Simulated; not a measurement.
# Resistivity from frozen vibrations: Ru(0001) with 2 thermally displaced layers, 2x2, part 2 of 2

Wanted: the phonon-limited resistivity of Ru at 80 K by the Landauer route.

unnamed code; plane-wave DFT, PBE, PAW files; ballistic transport by layer matching (Landauer), zero bias; PAW set soft_1.

So far. Step 2 (With 2 displaced layers): Over the solved energies the transmission per spin lies between 5.09 and 5.48, out of 5.32 channels of the lead on average (up to 5.64).

## Step 3: With 6 displaced layers

Each atom of 6 layers is moved at random, by amounts drawn from a normal law 0.0259 Å wide in each direction from the Debye model (600 K) at 80 K. A fresh draw is used; the growth of the resistance with length is what counts.

System of this step: Ru(0001) with 6 thermally displaced layers, 2x2. The cell holds 64 atoms: 64 Ru. Its edges and angles: a = 5.412 Å, b = 5.412 Å, c = 34.255 Å, α = 90.0°, β = 90.0°, γ = 120.0°. It derives from Ru. Regions: lead, 40 atoms (40 Ru); scattering region, 24 atoms (24 Ru). The structure is stacked along c, and the current runs across the ab planes.

Input file input.yaml:

```yaml
crystal:
  lattice:
    - [5.4116, 0.0, 0.0]
    - [-2.7058, 4.6865830751, 0.0]
    - [0.0, 0.0, 34.2552]
  atoms:
    - { symbol: Ru, position: [0.1666666667, 0.3333333333, 0.03125] }
    - { symbol: Ru, position: [0.1666666667, 0.8333333333, 0.03125] }
    - { symbol: Ru, position: [0.6666666667, 0.3333333333, 0.03125] }
    - { symbol: Ru, position: [0.6666666667, 0.8333333333, 0.03125] }
    - { symbol: Ru, position: [0.3333333333, 0.1666666667, 0.09375] }
    - { symbol: Ru, position: [0.3333333333, 0.6666666667, 0.09375] }
    - { symbol: Ru, position: [0.8333333333, 0.1666666667, 0.09375] }
    - { symbol: Ru, position: [0.8333333333, 0.6666666667, 0.09375] }
    - { symbol: Ru, position: [0.1666666667, 0.3333333333, 0.15625] }
    - { symbol: Ru, position: [0.1666666667, 0.8333333333, 0.15625] }
    - { symbol: Ru, position: [0.6666666667, 0.3333333333, 0.15625] }
    - { symbol: Ru, position: [0.6666666667, 0.8333333333, 0.15625] }
    - { symbol: Ru, position: [0.3333333333, 0.1666666667, 0.21875] }
    - { symbol: Ru, position: [0.3333333333, 0.6666666667, 0.21875] }
    - { symbol: Ru, position: [0.8333333333, 0.1666666667, 0.21875] }
    - { symbol: Ru, position: [0.8333333333, 0.6666666667, 0.21875] }
    - { symbol: Ru, position: [0.1666666667, 0.3333333333, 0.28125] }
    - { symbol: Ru, position: [0.1666666667, 0.8333333333, 0.28125] }
    - { symbol: Ru, position: [0.6666666667, 0.3333333333, 0.28125] }
    - { symbol: Ru, position: [0.6666666667, 0.8333333333, 0.28125] }
    - { symbol: Ru, position: [0.3287963737, 0.1633842899, 0.3435358856] }
    - { symbol: Ru, position: [0.3319655497, 0.6708988889, 0.34254402] }
    - { symbol: Ru, position: [0.8355448695, 0.1632118313, 0.3433374956] }
    - { symbol: Ru, position: [0.8264741621, 0.6658700562, 0.3435628705] }
    - { symbol: Ru, position: [0.1661084205, 0.3303854414, 0.4063208408] }
    - { symbol: Ru, position: [0.1764993327, 0.8355921287, 0.405816528] }
    - { symbol: Ru, position: [0.6708695564, 0.3326219993, 0.406698723] }
    - { symbol: Ru, position: [0.6685174552, 0.8311735825, 0.4047915024] }
    - { symbol: Ru, position: [0.3331933368, 0.1697122067, 0.468462794] }
    - { symbol: Ru, position: [0.338137716, 0.6720764047, 0.4683388757] }
    - { symbol: Ru, position: [0.8437010687, 0.1756234566, 0.4695653116] }
    - { symbol: Ru, position: [0.8419361945, 0.6727239785, 0.4704534974] }
    - { symbol: Ru, position: [0.1675613618, 0.3333448432, 0.5317056992] }
    - { symbol: Ru, position: [0.1580340392, 0.8247555557, 0.5305835674] }
    - { symbol: Ru, position: [0.6697548549, 0.3359458797, 0.5300891494] }
    - { symbol: Ru, position: [0.6567854043, 0.8315873647, 0.5311079072] }
    - { symbol: Ru, position: [0.3349518915, 0.1703744209, 0.5946784895] }
    - { symbol: Ru, position: [0.3361295171, 0.6700503595, 0.5929224813] }
    - { symbol: Ru, position: [0.8283595979, 0.1679713475, 0.5942522099] }
    - { symbol: Ru, position: [0.8384436063, 0.6699402213, 0.5943425104] }
    - { symbol: Ru, position: [0.1657015085, 0.3236564848, 0.6556952749] }
    - { symbol: Ru, position: [0.1704912457, 0.8366285921, 0.6551074847] }
    - { symbol: Ru, position: [0.671065439, 0.3309097826, 0.6560743832] }
    - { symbol: Ru, position: [0.6700463103, 0.8374733671, 0.6551671573] }
    - { symbol: Ru, position: [0.3333333333, 0.1666666667, 0.71875] }
    - { symbol: Ru, position: [0.3333333333, 0.6666666667, 0.71875] }
    - { symbol: Ru, position: [0.8333333333, 0.1666666667, 0.71875] }
    - { symbol: Ru, position: [0.8333333333, 0.6666666667, 0.71875] }
    - { symbol: Ru, position: [0.1666666667, 0.3333333333, 0.78125] }
    - { symbol: Ru, position: [0.1666666667, 0.8333333333, 0.78125] }
    - { symbol: Ru, position: [0.6666666667, 0.3333333333, 0.78125] }
    - { symbol: Ru, position: [0.6666666667, 0.8333333333, 0.78125] }
    - { symbol: Ru, position: [0.3333333333, 0.1666666667, 0.84375] }
    - { symbol: Ru, position: [0.3333333333, 0.6666666667, 0.84375] }
    - { symbol: Ru, position: [0.8333333333, 0.1666666667, 0.84375] }
    - { symbol: Ru, position: [0.8333333333, 0.6666666667, 0.84375] }
    - { symbol: Ru, position: [0.1666666667, 0.3333333333, 0.90625] }
    - { symbol: Ru, position: [0.1666666667, 0.8333333333, 0.90625] }
    - { symbol: Ru, position: [0.6666666667, 0.3333333333, 0.90625] }
    - { symbol: Ru, position: [0.6666666667, 0.8333333333, 0.90625] }
    - { symbol: Ru, position: [0.3333333333, 0.1666666667, 0.96875] }
    - { symbol: Ru, position: [0.3333333333, 0.6666666667, 0.96875] }
    - { symbol: Ru, position: [0.8333333333, 0.1666666667, 0.96875] }
    - { symbol: Ru, position: [0.8333333333, 0.6666666667, 0.96875] }
kpoints:
  mp_grid: { grid: [5, 5, 1] }
hamiltonian:
  xc: pbe
  pseudopotentials: { kind: paw, paw: { folder: soft_1 } }
scf:
  occupations: { method: fermi_dirac, width: 0.1 }
output:
  transmission:
    leads: [[0, 8]]
    kmesh: [10, 10]
    e_range: [-0.05, 0.05]
    de: 0.05
  write_potential: true
  write_density: true
  volumetric_format: npy
```

The run is started by

```
$ dft run input.yaml --threads 4 --pin off --max-ram 15360MiB --backend cpu --events-out ev --progress --plain --runs-dir out
```

Numbers of over 12 decimals in the logs are rounded to 6 here.

The program printed:

```text
[...]
Crystal: 64 atoms, lattice volume = 868.777 Å³
Basis set: ecut = 420 eV, 16909 PW (Γ)
Bands: 615, of which v1, the nominal top of the filled ones, is band 512 counted from 1 (511 counted from 0)
Symmetry: 1 space group operations
[...]
k-points: 13 of 25 (time reversal used)
[...]
SCF iter   1: F=—  HF=-376278.547514 eV  |F-HF|=—  |Δ(HF+E_count)|=         —  Δρ=1.22e-1  dr2=1.24e2  ethr=3.10e-3  ⟨swp⟩=5.0  Hψ=25936  notcnv=0  defer=1
[...]
SCF iter   8: F=-376238.953383 eV  HF=-376238.953383 eV  |F-HF|=8.04e-8  |Δ(HF+E_count)|=   1.74e-7  Δρ=1.89e-6  dr2=9.47e-8  ethr=9.77e-12  ⟨swp⟩=8.2  Hψ=20186  notcnv=0
SCF 1 converged in 8 iterations: F = -376238.953383 eV  dr2 = 9.47e-8
[...]
transmission: 329 of 3276 steps passed
transmission: 656 of 3276 steps passed
[...]
transmission: 3276 of 3276 steps passed
SCF converged after 8 iterations
Free energy (F): -376238.953383 eV
[...]
Internal energy: -376236.867045 eV  (E = F + TS)
E sigma→0 (E₀):  -376237.910214 eV
Entropy (-TS):   -2.086338 eV (-32.599 meV/atom)
Fermi energy:    23.365910 eV
[...]
--- Band table (eV; the first three rows and the last of 13) ---
  k-point 0: bands = [... 508 lower, 24.1098, 24.1177, 24.1229, 24.1270, 24.1387, 24.1426, 24.2653, 24.2734, ... 99 higher]
  k-point 1: bands = [... 508 lower, 23.5130, 23.8096, 23.8390, 23.8750, 23.8803, 23.8850, 23.8959, 23.9029, ... 99 higher]
  k-point 2: bands = [... 508 lower, 23.0537, 23.0993, 23.1436, 23.1542, 23.1997, 23.2214, 23.3593, 23.3799, ... 99 higher]
  k-point 12: bands = [... 508 lower, 23.2734, 23.2798, 23.2915, 23.3058, 23.3117, 23.4063, 23.4101, 23.4176, ... 99 higher]
--- Transmission ---
  basis      : 223 plane waves across, 63 finite elements along
  points     : 52, standing for a mesh of 10 x 10
[...]
channels       : 5.280000e0 a spin
[...]
junction   : crystal 0 to crystal 0, 0.70 to 30.67 Å
    transmission   : 4.990969e0 a spin
[...]
```

It took 15 min on 4 threads of Intel Xeon Platinum 8259CL at 2.50GHz (Skylake/Cascade Lake), shared host; peak memory 10 GiB; 54 min of CPU time.

This step gave:

```yaml
free_energy: -376238.9534 eV
energy_at_zero_smearing: -376237.9102 eV
fermi_energy: 23.37 eV
transmission_per_spin_nearest_the_fermi_level: 4.991
open_channels_per_spin_nearest_the_fermi_level: 5.28
step_of_the_lead_s_potential: 1 meV
```

Per spin. Transmission, zone mean against energy, zero at the Fermi level:

```
energy (eV)  transmission, zone mean
    -0.0500                     4.94
     0.0000                     4.99
     0.0500                     5.39
```

Over the solved energies the transmission per spin lies between 4.94 and 5.39, out of 5.5 channels of the lead on average (up to 6.06).

## Step 4: With 10 displaced layers

Each atom of 10 layers is moved at random, by amounts drawn from a normal law 0.0259 Å wide in each direction from the Debye model (600 K) at 80 K. A fresh draw is used; the growth of the resistance with length is what counts.

System of this step: Ru(0001) with 10 thermally displaced layers, 2x2. The cell holds 80 atoms: 80 Ru. Its edges and angles: a = 5.412 Å, b = 5.412 Å, c = 42.819 Å, α = 90.0°, β = 90.0°, γ = 120.0°. It derives from Ru. Regions: lead, 40 atoms (40 Ru); scattering region, 40 atoms (40 Ru). The structure is stacked along c, and the current runs across the ab planes.

Input file input.yaml:

```yaml
crystal:
  lattice:
    - [5.4116, 0.0, 0.0]
    - [-2.7058, 4.6865830751, 0.0]
    - [0.0, 0.0, 42.819]
  atoms:
    - { symbol: Ru, position: [0.1666666667, 0.3333333333, 0.025] }
    - { symbol: Ru, position: [0.1666666667, 0.8333333333, 0.025] }
    - { symbol: Ru, position: [0.6666666667, 0.3333333333, 0.025] }
    - { symbol: Ru, position: [0.6666666667, 0.8333333333, 0.025] }
    - { symbol: Ru, position: [0.3333333333, 0.1666666667, 0.075] }
    - { symbol: Ru, position: [0.3333333333, 0.6666666667, 0.075] }
    - { symbol: Ru, position: [0.8333333333, 0.1666666667, 0.075] }
    - { symbol: Ru, position: [0.8333333333, 0.6666666667, 0.075] }
    - { symbol: Ru, position: [0.1666666667, 0.3333333333, 0.125] }
    - { symbol: Ru, position: [0.1666666667, 0.8333333333, 0.125] }
    - { symbol: Ru, position: [0.6666666667, 0.3333333333, 0.125] }
    - { symbol: Ru, position: [0.6666666667, 0.8333333333, 0.125] }
    - { symbol: Ru, position: [0.3333333333, 0.1666666667, 0.175] }
    - { symbol: Ru, position: [0.3333333333, 0.6666666667, 0.175] }
    - { symbol: Ru, position: [0.8333333333, 0.1666666667, 0.175] }
    - { symbol: Ru, position: [0.8333333333, 0.6666666667, 0.175] }
    - { symbol: Ru, position: [0.1666666667, 0.3333333333, 0.225] }
    - { symbol: Ru, position: [0.1666666667, 0.8333333333, 0.225] }
    - { symbol: Ru, position: [0.6666666667, 0.3333333333, 0.225] }
    - { symbol: Ru, position: [0.6666666667, 0.8333333333, 0.225] }
    - { symbol: Ru, position: [0.3382813479, 0.1670935377, 0.2745340675] }
    - { symbol: Ru, position: [0.3259808513, 0.6545948693, 0.274608535] }
    - { symbol: Ru, position: [0.8322454279, 0.1627507716, 0.2748017265] }
    - { symbol: Ru, position: [0.8327649919, 0.6669338613, 0.2756169427] }
    - { symbol: Ru, position: [0.165829728, 0.3318976003, 0.3253255941] }
    - { symbol: Ru, position: [0.1756523119, 0.8314404301, 0.3253100121] }
    - { symbol: Ru, position: [0.6628380929, 0.3407641341, 0.3253985766] }
    - { symbol: Ru, position: [0.6728781278, 0.8330071594, 0.3243696508] }
    - { symbol: Ru, position: [0.3396521712, 0.1708282296, 0.3744759023] }
    - { symbol: Ru, position: [0.3275287598, 0.6691471026, 0.3748963989] }
    - { symbol: Ru, position: [0.8441307078, 0.1632743487, 0.3746805007] }
    - { symbol: Ru, position: [0.8282057355, 0.6574710033, 0.3744625749] }
    - { symbol: Ru, position: [0.1741685853, 0.3326077712, 0.4246322483] }
    - { symbol: Ru, position: [0.1621863267, 0.8365391855, 0.4253979202] }
    - { symbol: Ru, position: [0.6668185161, 0.3311838793, 0.4251846881] }
    - { symbol: Ru, position: [0.6666115697, 0.8295729905, 0.4253761804] }
    - { symbol: Ru, position: [0.3196564826, 0.1595477244, 0.4748162916] }
    - { symbol: Ru, position: [0.3295994111, 0.6602366867, 0.4751987021] }
    - { symbol: Ru, position: [0.8396276237, 0.1691576915, 0.4751357208] }
    - { symbol: Ru, position: [0.8384114783, 0.6689003195, 0.4743094649] }
    - { symbol: Ru, position: [0.169263669, 0.3404649891, 0.5243124259] }
    - { symbol: Ru, position: [0.1658901086, 0.831184307, 0.5244571808] }
    - { symbol: Ru, position: [0.6621076605, 0.3338912461, 0.525190619] }
    - { symbol: Ru, position: [0.6641515932, 0.8253472203, 0.5248254652] }
    - { symbol: Ru, position: [0.337601331, 0.171895631, 0.57540651] }
    - { symbol: Ru, position: [0.3403404221, 0.6727258579, 0.5754980348] }
    - { symbol: Ru, position: [0.8295946296, 0.1669872104, 0.5745689302] }
    - { symbol: Ru, position: [0.8173016067, 0.6573835672, 0.5762626855] }
    - { symbol: Ru, position: [0.1551315703, 0.3209507985, 0.6246464767] }
    - { symbol: Ru, position: [0.1738138119, 0.833085044, 0.6252466735] }
    - { symbol: Ru, position: [0.6651439615, 0.3328736818, 0.6257656488] }
    - { symbol: Ru, position: [0.6702355847, 0.8328569892, 0.6255389562] }
    - { symbol: Ru, position: [0.3378671233, 0.1654562717, 0.6751631965] }
    - { symbol: Ru, position: [0.3327033562, 0.6629758464, 0.6756956704] }
    - { symbol: Ru, position: [0.8308237732, 0.1632455041, 0.6739870342] }
    - { symbol: Ru, position: [0.8314933884, 0.6750911703, 0.6743108676] }
    - { symbol: Ru, position: [0.1677073275, 0.3313056842, 0.7253090815] }
    - { symbol: Ru, position: [0.1674037428, 0.8290461211, 0.7248235768] }
    - { symbol: Ru, position: [0.667458178, 0.3339659498, 0.7249827667] }
    - { symbol: Ru, position: [0.6669063929, 0.8368093908, 0.7257961468] }
    - { symbol: Ru, position: [0.3333333333, 0.1666666667, 0.775] }
    - { symbol: Ru, position: [0.3333333333, 0.6666666667, 0.775] }
    - { symbol: Ru, position: [0.8333333333, 0.1666666667, 0.775] }
    - { symbol: Ru, position: [0.8333333333, 0.6666666667, 0.775] }
    - { symbol: Ru, position: [0.1666666667, 0.3333333333, 0.825] }
    - { symbol: Ru, position: [0.1666666667, 0.8333333333, 0.825] }
    - { symbol: Ru, position: [0.6666666667, 0.3333333333, 0.825] }
    - { symbol: Ru, position: [0.6666666667, 0.8333333333, 0.825] }
    - { symbol: Ru, position: [0.3333333333, 0.1666666667, 0.875] }
    - { symbol: Ru, position: [0.3333333333, 0.6666666667, 0.875] }
    - { symbol: Ru, position: [0.8333333333, 0.1666666667, 0.875] }
    - { symbol: Ru, position: [0.8333333333, 0.6666666667, 0.875] }
    - { symbol: Ru, position: [0.1666666667, 0.3333333333, 0.925] }
    - { symbol: Ru, position: [0.1666666667, 0.8333333333, 0.925] }
    - { symbol: Ru, position: [0.6666666667, 0.3333333333, 0.925] }
    - { symbol: Ru, position: [0.6666666667, 0.8333333333, 0.925] }
    - { symbol: Ru, position: [0.3333333333, 0.1666666667, 0.975] }
    - { symbol: Ru, position: [0.3333333333, 0.6666666667, 0.975] }
    - { symbol: Ru, position: [0.8333333333, 0.1666666667, 0.975] }
    - { symbol: Ru, position: [0.8333333333, 0.6666666667, 0.975] }
kpoints:
  mp_grid: { grid: [5, 5, 1] }
hamiltonian:
  xc: pbe
  pseudopotentials: { kind: paw, paw: { folder: soft_1 } }
scf:
  occupations: { method: fermi_dirac, width: 0.1 }
output:
  transmission:
    leads: [[0, 8]]
    kmesh: [10, 10]
    e_range: [-0.05, 0.05]
    de: 0.05
  write_potential: true
  write_density: true
  volumetric_format: npy
```

The program printed:

```text
[...]
Crystal: 80 atoms, lattice volume = 1085.972 Å³
Basis set: ecut = 420 eV, 21185 PW (Γ)
Bands: 768, of which v1, the nominal top of the filled ones, is band 640 counted from 1 (639 counted from 0)
Symmetry: 1 space group operations
[...]
k-points: 13 of 25 (time reversal used)
[...]
SCF iter   1: F=—  HF=-470348.027446 eV  |F-HF|=—  |Δ(HF+E_count)|=         —  Δρ=1.22e-1  dr2=1.56e2  ethr=3.10e-3  ⟨swp⟩=5.0  Hψ=32530  notcnv=0  defer=23
[...]
SCF iter   8: F=-470298.524640 eV  HF=-470298.524640 eV  |F-HF|=6.60e-8  |Δ(HF+E_count)|=   1.49e-7  Δρ=1.83e-6  dr2=8.17e-8  ethr=7.81e-12  ⟨swp⟩=7.5  Hψ=27274  notcnv=0
SCF 1 converged in 8 iterations: F = -470298.524640 eV  dr2 = 8.17e-8
[...]
transmission: 422 of 4212 steps passed
transmission: 845 of 4212 steps passed
[...]
transmission: 4212 of 4212 steps passed
SCF converged after 8 iterations
Free energy (F): -470298.524640 eV
[...]
Internal energy: -470295.959285 eV  (E = F + TS)
E sigma→0 (E₀):  -470297.241962 eV
Entropy (-TS):   -2.565355 eV (-32.067 meV/atom)
Fermi energy:    23.358279 eV
[...]
--- Band table (eV; the first three rows and the last of 13) ---
  k-point 0: bands = [... 636 lower, 24.2367, 24.2482, 24.3879, 24.3916, 24.4030, 24.4056, 24.4110, 24.4182, ... 124 higher]
  k-point 1: bands = [... 636 lower, 23.6048, 23.6193, 23.6331, 23.8132, 23.8197, 23.8284, 23.8418, 23.8726, ... 124 higher]
  k-point 2: bands = [... 636 lower, 23.1397, 23.1483, 23.1544, 23.1734, 23.1811, 23.1899, 23.2831, 23.3044, ... 124 higher]
  k-point 12: bands = [... 636 lower, 23.1662, 23.2946, 23.3092, 23.3365, 23.3457, 23.3539, 23.3586, 23.3754, ... 124 higher]
--- Transmission ---
  basis      : 223 plane waves across, 81 finite elements along
  points     : 52, standing for a mesh of 10 x 10
[...]
channels       : 5.280000e0 a spin
[...]
junction   : crystal 0 to crystal 0, 1.44 to 39.98 Å
    transmission   : 4.752222e0 a spin
[...]
```

The job ended after 22 min (4 threads; peak memory 8.5 GiB; 80 min of CPU time).

This step gave:

| Quantity | Value |
| --- | --- |
| free energy | -470298.5246 eV |
| energy at zero smearing | -470297.2420 eV |
| Fermi energy | 23.36 eV |
| transmission per spin nearest the Fermi level | 4.752 |
| step of the lead's potential | 0.6 meV |

Per spin. Transmission, zone mean against energy, zero at the Fermi level:

| energy (eV) | transmission, zone mean |
| --- | --- |
| -0.0500 | 4.75 |
| 0.0000 | 4.75 |
| 0.0500 | 5.04 |

Over the solved energies the transmission per spin lies between 4.75 and 5.04, out of 5.44 channels of the lead on average (up to 5.88).

## Step 5: The fit

This step: plane-wave DFT, PBE, PAW files; ballistic transport by layer matching (Landauer), zero bias; resistivity from the slope of the area resistance; PAW set soft_1.

This step gave:

- resistivity: 3.654 µΩ cm
- intercept: -0.003420 fΩ m²
- scatter about the fit: 0.001497 fΩ m²

Resistance, by row:

```
run  length (Å)      T  channels N  RA (fΩ m²)
 n2       4.282  5.225        5.32     0.01117
 n6       12.85  5.108         5.5     0.04564
n10       21.41  4.846        5.44     0.07376
```

Area resistance against length of the displaced region:

```
length of the displaced region (Å)  area resistance (fΩ m²)
                              4.28                   0.0112
                             12.85                   0.0456
                             21.41                   0.0738
```

The area resistance goes from 0.011 to 0.074 fΩ m² between 4.3 and 21.4 Å, a slope of 3.7 µΩ cm.

By hand from the end points: (0.07376 − 0.01117) fΩ m² / (21.41 − 4.28) Å = 3.7 µΩ cm, since 1 fΩ m² per Å is 1000 µΩ cm.

## Step 6: Summary of results

```
resistivity from the slope  : 3.65 µΩ cm
area resistance over 4.28 Å : 0.0112 fΩ m²
area resistance over 12.8 Å : 0.0456 fΩ m²
area resistance over 21.4 Å : 0.0738 fΩ m²
```

**Reading.** The slope gives 3.7 µΩ cm. The points scatter by 0.0015 fΩ m² about the line, with one random draw a length in a 2x2 cell, so the slope is a rough value. The mean square of the displacements drawn is 0.84, 0.86 and 0.90 of the nominal one at the three lengths; with each resistance scaled back by that, the slope is 4.0 µΩ cm, the value used below. The lead's own channel count moves between the runs (5.32, 5.5 and 5.44), which shifts RA and the slope too. Read with a model of isotropic scattering on a spherical Fermi surface and the lead's 1.6×10¹⁵ S/m², this slope means a mean free path near 136 Å; over these lengths the model's slope is 1.18 times its bulk resistivity, which would be 3.4 µΩ cm. This far under the Debye temperature the model doesn't describe a real metal: frozen displacements count zero-point motion as scattering and turn electrons through all angles, while in the metal the short-wave phonons freeze out.

[Logs are printed without paths, hosts, clocks, repeated set-up lines and the standing remarks that a program may print on its own settings, such as how far it seeks lower states.]

[Hosts, paths, dates, database ids (printed as entryN), source tags and the programs' standing remarks are cut or masked in the printed files.]
